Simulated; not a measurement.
# Simulated STM of Ag(210)

What would an STM show on Ag(210) at several biases?

Main program and level: unnamed code; plane-wave DFT, PBE, built-in PAW, in the first sound run; inputs show where later runs differ.

This is a report of a sequence of runs, with most program output left out.

**1. The structure**

The cell holds 10 atoms: 10 Ag. Cell: a = 4.090 Å, b = 5.009 Å, c = 25.231 Å, α = 90.0°, β = 90.0°, γ = 114.1°. Vacuum lies along c.

**2. Relaxation**

The structure is relaxed first, because levels and dipoles at a surface follow the positions of the outer atoms.

Input file input.yaml:

```yaml
crystal:
  lattice:
    - [4.09, 0.0, 0.0]
    - [-2.045, 4.57275901, 0.0]
    - [0.0, 0.0, 25.2309662252]
  atoms:
    - { symbol: Ag, position: [0.1, 0.2, 0.3368876136] }
    - { symbol: Ag, position: [0.8, 0.6, 0.3731348106] }
    - { symbol: Ag, position: [0.5, 0.0, 0.4093820075] }
    - { symbol: Ag, position: [0.2, 0.4, 0.4456292045] }
    - { symbol: Ag, position: [0.9, 0.8, 0.4818764015] }
    - { symbol: Ag, position: [0.6, 0.2, 0.5181235985] }
    - { symbol: Ag, position: [0.3, 0.6, 0.5543707955] }
    - { symbol: Ag, position: [0.0, 0.0, 0.5906179925] }
    - { symbol: Ag, position: [0.7, 0.4, 0.6268651894] }
    - { symbol: Ag, position: [0.4, 0.8, 0.6631123864] }
kpoints:
  mp_grid: { grid: [8, 6, 1] }
hamiltonian:
  xc: pbe
scf:
  occupations: { method: fermi_dirac, width: 0.1 }
  convergence: { dr2_threshold: 1.0e-08 }
efield:
  axis: 3
  dipole_correction: true
  ramp_position: 0.97
  ramp_width: 0.06
relax:
  f_tol: 0.015
  max_steps: 90
  constraints: [{ sites: [0, 1, 2] }]
output:
  write_potential: true
  write_density: true
  volumetric_format: npy
```

Run with:

```console
$ dft run input.yaml --threads 4 --pin off --max-ram 6144MiB --backend cpu --events-out ev --progress --plain --runs-dir out
```

Elapsed: 2.5 min, on 4 threads of Arm Neoverse V2, shared host; peak memory 1.8 GiB.

Relaxation path:

| step | energy less that of the first step (eV) | largest force component (eV/Å) |
| --- | --- | --- |
| 1 | 0.0000 | 0.3998 |
| 2 | -0.0602 | 0.0859 |
| 3 | -0.0640 | 0.0243 |
| 4 | -0.0646 | 0.0062 |

The atoms that moved most (Å):

| atom | dx | dy | dz | length |
| --- | --- | --- | --- | --- |
| Ag9 | 0.004 | -0.083 | 0.212 | 0.228 |
| Ag8 | 0.004 | -0.051 | 0.222 | 0.227 |
| Ag10 | 0.003 | -0.109 | 0.112 | 0.156 |
| Ag7 | 0.002 | -0.070 | 0.129 | 0.147 |
| Ag6 | 0.002 | -0.050 | 0.104 | 0.115 |
| Ag5 | 0.002 | -0.018 | 0.093 | 0.095 |
| Ag4 | 0.001 | 0.000 | 0.043 | 0.043 |

Numbers from this step:

```
energy at zero smearing        : -75903.3725 eV
work function, upper face      : 4.211 eV
work function, lower face      : 4.166 eV
dipole along the normal        : -0.004704 e·Å
step between the vacuum levels : 0.04551 eV
```

The relaxation took 4 steps and lowered the energy by 0.065 eV; the largest force on the free atoms ends at 0.0062 eV/Å.

The work function of the upper face is 4.21 eV.

**3. Band densities for the images**

This step: plane-wave DFT, PBE, built-in PAW; Tersoff-Hamann images.

In the Tersoff-Hamann model the current follows the density of the states between the Fermi level and the bias, at the tip's place. That density is a faint tail, so the mesh is dense, empty bands are added and converged tightly, and narrow windows give the spectrum.

Input file input.yaml:

```yaml
crystal:
  lattice:
    - [4.09, 0.0, 0.0]
    - [-2.045, 4.57275901, 0.0]
    - [0.0, 0.0, 25.2309662252]
  atoms:
    - { symbol: Ag, position: [0.1, 0.2, 0.3368876136] }
    - { symbol: Ag, position: [0.8, 0.6, 0.3731348106] }
    - { symbol: Ag, position: [0.5, 0.0, 0.4093820075] }
    - { symbol: Ag, position: [0.200269821, 0.3999520348, 0.4473298269] }
    - { symbol: Ag, position: [0.8985113735, 0.7961235865, 0.485576139] }
    - { symbol: Ag, position: [0.5949591824, 0.1891002786, 0.5222261095] }
    - { symbol: Ag, position: [0.292893089, 0.5847471729, 0.5594796504] }
    - { symbol: Ag, position: [-0.0047032147, -0.0111387506, 0.5994007205] }
    - { symbol: Ag, position: [0.6918499379, 0.381892469, 0.6352651311] }
    - { symbol: Ag, position: [0.3888102307, 0.7761788106, 0.6675545311] }
kpoints:
  mp_grid: { grid: [16, 14, 1] }
hamiltonian:
  xc: pbe
scf:
  occupations: { method: fermi_dirac, width: 0.05 }
  convergence: { dr2_threshold: 1.0e-09 }
  n_extra_bands: 22
efield:
  axis: 3
  dipole_correction: true
  ramp_position: 0.97
  ramp_width: 0.06
output:
  band_densities:
    - { e_range: [-0.3, 0] }
    - { e_range: [-1.0, 0] }
    - { e_range: [-2.0, 0] }
    - { e_range: [0, 0.3] }
    - { e_range: [0, 1.0] }
    - { e_range: [0, 2.0] }
    - { e_range: [-2.0, -1.8] }
    - { e_range: [-1.8, -1.6] }
    - { e_range: [-1.6, -1.4] }
    - { e_range: [-1.4, -1.2] }
    - { e_range: [-1.2, -1.0] }
    - { e_range: [-1.0, -0.8] }
    - { e_range: [-0.8, -0.6] }
    - { e_range: [-0.6, -0.4] }
    - { e_range: [-0.4, -0.2] }
    - { e_range: [-0.2, 0.0] }
    - { e_range: [0.0, 0.2] }
    - { e_range: [0.2, 0.4] }
    - { e_range: [0.4, 0.6] }
    - { e_range: [0.6, 0.8] }
    - { e_range: [0.8, 1.0] }
    - { e_range: [1.0, 1.2] }
    - { e_range: [1.2, 1.4] }
    - { e_range: [1.4, 1.6] }
    - { e_range: [1.6, 1.8] }
    - { e_range: [1.8, 2.0] }
  band_residual_tolerance: 0.0001
  dos: { projected: true, e_range: [-5, 4] }
  write_potential: true
  write_density: true
  volumetric_format: npy
```

It took 4.2 min on 4 threads; peak memory 5.8 GiB; 17 min of CPU time.

Numbers from this step:

```yaml
energy_at_zero_smearing: -75903.3616 eV
work_function_upper_face: 4.203 eV
work_function_lower_face: 4.158 eV
dipole_along_the_normal: -0.004688 e·Å
decay_constant_at_minus_0p3_v: 1.126 Å⁻¹
decay_constant_at_minus_1_v: 1.124 Å⁻¹
decay_constant_at_minus_2_v: 1.146 Å⁻¹
decay_constant_at_plus_0p3_v: 1.133 Å⁻¹
decay_constant_at_plus_1_v: 1.112 Å⁻¹
decay_constant_at_plus_2_v: 0.8974 Å⁻¹
step_between_the_vacuum_levels: 0.04535 eV
```

Tip height over the top atom over a1 and a2. Constant current at the density 4.338e-05 e/Å^3, sample bias +0.3 V.

Ten even steps from '_' (2.66 Å) to '@' (3.26 Å):
```
========++++******######%%%%%%%%%%########****++++++======--
++++++******####%%%%%%%%@@@@@@@@%%%%%%%%####******++++++====
++****######%%%%@@@@@@@@@@@@@@@@@@@@%%%%%%####****++++++++++
****####%%%%%%@@@@@@@@@@@@@@@@@@@@@@%%%%######********++****
**####%%%%%%@@@@@@@@@@@@@@@@@@@@@@%%%%%%####****************
######%%%%%%@@@@@@@@@@@@@@@@@@%%%%%%######******++++++******
**######%%%%%%%%@@@@@@@@%%%%%%%%######******++++++++++++****
****########%%%%%%%%%%%%########******++++++========++++++**
++++********########**********++++++====================++++
====++++++++++++++++++++++========----------------------====
--------==========------------::::::::::::::::::::::::::----
::::::::::::::::::::::::::::............................::::
............................................................
____________________................::::..............______
________________........::::::::::----::::::::::......______
__________......::::--------==============------::::::....__
........::::------====++++++++++++++++++++======----::::::..
::::------====++++++********########******++++++====------::
```
Columns: a1 from 0 to 0.967; rows upwards: a2 from 0 to 0.944.

Tip height over the top atom over a1 and a2. Constant current at the density 1.776e-04 e/Å^3, sample bias +1 V.

Ten even steps from '0' (2.76 Å) to '9' (3.18 Å):
```
444556677788889888887766554444
555667788899999999888776655555
666778889999999999888776665555
667788899999999999887776666666
677888999999999988877766666666
677788889999988887776666666666
667777888888877777666655555666
666666777777666666555555555555
555555555555555555544444444555
444444444444444444444444444444
322222222223333333333333333333
111111111122223333333333332222
100000001112223333333333322211
000000001122233344444433322110
000000111233344455544443322110
100111223344555566555544332211
222223344556667777666655443222
333344556677778887777665544333
```
Columns: a1 from 0 to 0.967; rows upwards: a2 from 0 to 0.944.

Tip height over the top atom over a1 and a2. Constant current at the density 1.162e-03 e/Å^3, sample bias +2 V.

Values in Å, 12 rows by 16 columns, each cell a mean:
```
2.90 2.94 2.99 3.05 3.10 3.14 3.17 3.18 3.18 3.16 3.12 3.07 3.01 2.96 2.91 2.89
2.98 3.02 3.08 3.13 3.17 3.20 3.22 3.22 3.20 3.18 3.14 3.09 3.03 2.99 2.96 2.95
3.04 3.09 3.14 3.18 3.21 3.22 3.23 3.22 3.20 3.16 3.12 3.08 3.03 3.00 2.99 3.01
3.07 3.11 3.14 3.18 3.20 3.21 3.20 3.19 3.16 3.13 3.09 3.05 3.02 3.00 3.01 3.03
3.05 3.08 3.11 3.13 3.14 3.14 3.13 3.11 3.08 3.05 3.02 3.00 2.99 2.99 3.00 3.02
3.01 3.03 3.04 3.05 3.06 3.05 3.04 3.03 3.01 2.99 2.97 2.96 2.95 2.96 2.97 2.99
2.92 2.92 2.92 2.92 2.92 2.92 2.92 2.92 2.92 2.91 2.91 2.91 2.91 2.91 2.91 2.92
2.83 2.82 2.81 2.81 2.82 2.83 2.84 2.86 2.87 2.88 2.89 2.89 2.89 2.87 2.86 2.84
2.73 2.70 2.70 2.71 2.74 2.78 2.82 2.85 2.88 2.90 2.90 2.89 2.87 2.84 2.81 2.76
2.69 2.67 2.67 2.71 2.76 2.81 2.87 2.91 2.93 2.95 2.94 2.92 2.89 2.84 2.79 2.73
2.72 2.72 2.75 2.81 2.87 2.93 2.98 3.01 3.03 3.03 3.01 2.98 2.93 2.87 2.81 2.75
2.79 2.81 2.86 2.92 2.98 3.03 3.07 3.10 3.11 3.10 3.07 3.03 2.97 2.91 2.85 2.80
```
Columns: a1 from 0 to 0.967; rows upwards: a2 from 0 to 0.944.

Tip height over the top atom over a1 and a2. Constant current at the density 2.049e-04 e/Å^3, sample bias -1 V.

Values in Å, 12 rows by 16 columns, each cell a mean:
```
2.95 2.98 3.02 3.06 3.10 3.13 3.15 3.16 3.16 3.14 3.11 3.07 3.03 2.99 2.96 2.94
3.01 3.04 3.09 3.13 3.16 3.19 3.20 3.20 3.19 3.17 3.13 3.09 3.05 3.02 2.99 2.99
3.06 3.10 3.14 3.17 3.20 3.21 3.22 3.21 3.19 3.16 3.12 3.08 3.05 3.02 3.01 3.03
3.07 3.11 3.14 3.17 3.19 3.20 3.20 3.18 3.16 3.12 3.09 3.05 3.02 3.01 3.01 3.03
3.05 3.08 3.10 3.12 3.14 3.14 3.13 3.11 3.08 3.05 3.01 2.99 2.97 2.97 2.99 3.01
3.00 3.02 3.04 3.06 3.06 3.05 3.04 3.02 2.99 2.97 2.95 2.93 2.93 2.93 2.95 2.97
2.91 2.93 2.94 2.94 2.94 2.93 2.92 2.91 2.89 2.88 2.87 2.87 2.87 2.87 2.89 2.90
2.84 2.84 2.84 2.84 2.84 2.84 2.84 2.84 2.83 2.83 2.83 2.83 2.83 2.83 2.83 2.84
2.76 2.76 2.75 2.76 2.77 2.78 2.80 2.82 2.83 2.84 2.84 2.84 2.83 2.81 2.80 2.78
2.75 2.74 2.74 2.76 2.79 2.82 2.84 2.87 2.89 2.89 2.89 2.88 2.86 2.83 2.80 2.77
2.79 2.79 2.81 2.84 2.88 2.92 2.96 2.98 2.99 2.99 2.98 2.96 2.92 2.89 2.85 2.81
2.86 2.87 2.90 2.94 2.99 3.02 3.05 3.07 3.08 3.07 3.05 3.02 2.98 2.94 2.90 2.87
```
Columns: a1 from 0 to 0.967; rows upwards: a2 from 0 to 0.944.

Density over a1 and a2. Constant height 4.5 Å over the top atom, sample bias -2 V.

Ten even steps from '0' (0.63 × 1e-5 e/Å³) to '9' (1.03 × 1e-5 e/Å³):
```
333444556667777777666555444333
445556677788888888777665544444
556667788999999998877666555555
666778899999999998877666555555
667778899999999988776665555555
666778888999888877666555555555
556667777777777666555444444445
455556666666655544443333333444
334444444444443333322222222333
222333333332222222111111112222
111111111111111111111111111111
000000000000000000000000000000
000000000000000000000000000000
000000000000000011111100000000
000000000011111111111111110000
000000111122222333322222111110
111112222333444444444333222211
222233344455556665555444333222
```
Columns: a1 from 0 to 0.967; rows upwards: a2 from 0 to 0.944.

Table of local density of states 4 A over the top atom by energy, zero at the Fermi level; values in e/(Å³ eV):

| energy (eV) | mean over the cell | over Ag (atom 10) |
| --- | --- | --- |
| -1.90 | 3.3e-6 | 4.9e-6 |
| -1.70 | 1.8e-6 | 2.5e-6 |
| -1.50 | 2.9e-6 | 4.0e-6 |
| -1.30 | 2.2e-6 | 3.1e-6 |
| -1.10 | 2.8e-6 | 4.1e-6 |
| -0.90 | 1.9e-5 | 2.5e-5 |
| -0.70 | 2.5e-5 | 3.4e-5 |
| -0.50 | 2.1e-5 | 2.8e-5 |
| -0.30 | 2.6e-5 | 3.7e-5 |
| -0.10 | 2.2e-5 | 3.2e-5 |
| 0.10 | 1.8e-5 | 2.7e-5 |
| 0.30 | 2.1e-5 | 2.9e-5 |
| 0.50 | 1.5e-5 | 1.9e-5 |
| 0.70 | 2.1e-5 | 2.4e-5 |
| 0.90 | 2.5e-5 | 3.2e-5 |
| 1.10 | 1.7e-4 | 2.0e-4 |
| 1.30 | 1.6e-4 | 2.1e-4 |
| 1.50 | 1.6e-4 | 2.2e-4 |
| 1.70 | 1.8e-4 | 2.4e-4 |
| 1.90 | 2.2e-4 | 3.1e-4 |

States from -2 to 0 eV. Table of planar mean of the window's density by height over the top atom:

| height over the top atom (Å) | planar mean of the window's density (e/Å³) |
| --- | --- |
| 1.50 | 0.00556 |
| 1.75 | 0.00344 |
| 2.00 | 0.00207 |
| 2.25 | 0.00123 |
| 2.50 | 7.2e-4 |
| 2.75 | 4.2e-4 |
| 3.00 | 2.4e-4 |
| 3.25 | 1.4e-4 |
| 3.50 | 7.8e-5 |
| 3.75 | 4.4e-5 |
| 4.00 | 2.5e-5 |
| 4.25 | 1.4e-5 |
| 4.50 | 7.9e-6 |
| 4.75 | 4.4e-6 |
| 5.00 | 2.5e-6 |
| 5.25 | 1.4e-6 |
| 5.50 | 7.6e-7 |
| 5.75 | 4.2e-7 |
| 6.00 | 2.4e-7 |
| 6.25 | 1.3e-7 |
| 6.50 | 7.2e-8 |
| 6.75 | 4.0e-8 |

Projected DOS per atom over height of the atomic layer and energy from the Fermi level. Layers: Ag Ag Ag Ag Ag Ag Ag Ag Ag Ag from below.

Ten even steps from '_' (0.06 states/eV) to '@' (5.31 states/eV), each cell a mean:
```
____________________
____________________
____________________
____________________
____________________
____________________
____________________
____________________
____________________
____________________
____________________
____________________
____________________
____________________
____________________
____________________
--------::----------
@@%%**##++++##**##@@
@@****==++**==****%%
%%**++++++++++++**##
##**++********++**##
==##**++++++++****++
```
Columns: height of the atomic layer (Å) from 8.5 to 16.8 (not evenly spaced); rows upwards: energy from the Fermi level (eV) from -4.97 to 3.92.

Band density in the ca plane at fractional y = 0.000, with atoms of Ag within 0.2 Å of it.

Values in units of 1e-2 Å⁻³, 6 rows by 16 columns, each cell a mean:
```
0.0 0.3 0.5 0.4 0.3 0.4 0.4 0.4 0.5 1.3 0.4 0.3 0.1 0.0 0.0 0.0
0.0 0.2 0.4 0.4 0.5 0.5 0.4 0.4 0.5 0.4 0.4 0.4 0.2 0.0 0.0 0.0
0.0 0.1 0.2 0.3 1.7 0.6 0.4 0.4 0.4 0.3 0.3 0.5 0.3 0.1 0.0 0.0
0.0 0.1 0.3 0.3 1.2 0.6 0.4 0.4 0.4 0.3 0.4 0.5 0.3 0.0 0.0 0.0
0.0 0.2 0.4 0.4 0.4 0.4 0.4 0.4 0.5 0.5 0.4 0.4 0.2 0.0 0.0 0.0
0.0 0.3 0.5 0.3 0.3 0.4 0.4 0.4 0.4 1.7 0.4 0.3 0.1 0.0 0.0 0.0
```
Columns run along c (16.0 Å, from fractional 0.23 to 0.87 of the cell), rows up along a (4.1 Å). Atoms in or near the plane, at fractional coordinates: Ag at (0.41, 0.50), Ag at (0.60, 0.00).

Band density in the ca plane at fractional y = 0.000, with atoms of Ag within 0.2 Å of it.

Ten steps, logarithmic in the rise over the least value, from '0' (0.00 × 1e-2 Å⁻³) to '9' (9.48 × 1e-2 Å⁻³), each cell a mean:
```
11345666555444555555555568975554433211000000
01235566555555555555555666665555443211000000
01234555555555555555555555555555544321000000
01223455555676665555555555555556654321000000
01123444555799755555555555455556655321000000
01123344555799755555555554445556665321000000
01123445555688665555555555455556654321000000
01234455555556655555555555555555554321000000
01234566555555555555555566555555543211000000
11245666555445555555555567875555443211000000
11345665555444555555555569985554433210000000
```
Columns run along c (16.0 Å, from fractional 0.23 to 0.87 of the cell), rows up along a (4.1 Å). Atoms in or near the plane, at fractional coordinates: Ag at (0.41, 0.50), Ag at (0.60, 0.00).

Band density in the ca plane at fractional y = 0.000, with atoms of Ag within 0.2 Å of it.

Values in Å⁻³, 6 rows by 16 columns, each cell a mean:
```
0.00 0.01 0.03 0.02 0.02 0.02 0.02 0.02 0.02 0.09 0.02 0.01 0.01 0.00 0.00 0.00
0.00 0.01 0.02 0.02 0.03 0.02 0.02 0.02 0.02 0.02 0.02 0.02 0.01 0.00 0.00 0.00
0.00 0.00 0.01 0.02 0.12 0.04 0.02 0.02 0.02 0.02 0.02 0.02 0.01 0.00 0.00 0.00
0.00 0.00 0.01 0.02 0.08 0.03 0.02 0.02 0.02 0.02 0.02 0.02 0.01 0.00 0.00 0.00
0.00 0.01 0.02 0.02 0.02 0.02 0.02 0.02 0.02 0.03 0.02 0.02 0.01 0.00 0.00 0.00
0.00 0.01 0.03 0.02 0.02 0.02 0.02 0.02 0.02 0.12 0.02 0.01 0.00 0.00 0.00 0.00
```
Columns run along c (16.0 Å, from fractional 0.23 to 0.87 of the cell), rows up along a (4.1 Å). Atoms in or near the plane, at fractional coordinates: Ag at (0.41, 0.50), Ag at (0.60, 0.00).

By hand: a state at energy E under a flat barrier decays with κ = 0.512 √(barrier in eV) Å⁻¹. For the window at +0.3 V the mean barrier is 4.20 − (+0.15) = 4.05 eV, so κ = 1.03 Å⁻¹ for states at the zone centre; the fit gives 1.13 Å⁻¹. It is larger, as for states with momentum along the surface, which decay faster.

Over the biases and setpoints the corrugation runs from 0.20 to 0.60 Å.

(Continued in part 2 of 2.)

[Logs are printed without paths, hosts, clocks, repeated set-up lines and the standing remarks that a program may print on its own settings, such as how far it seeks lower states.]

[Hosts, paths, dates, database ids (printed as entryN), source tags and the programs' standing remarks are cut or masked in the printed files.]
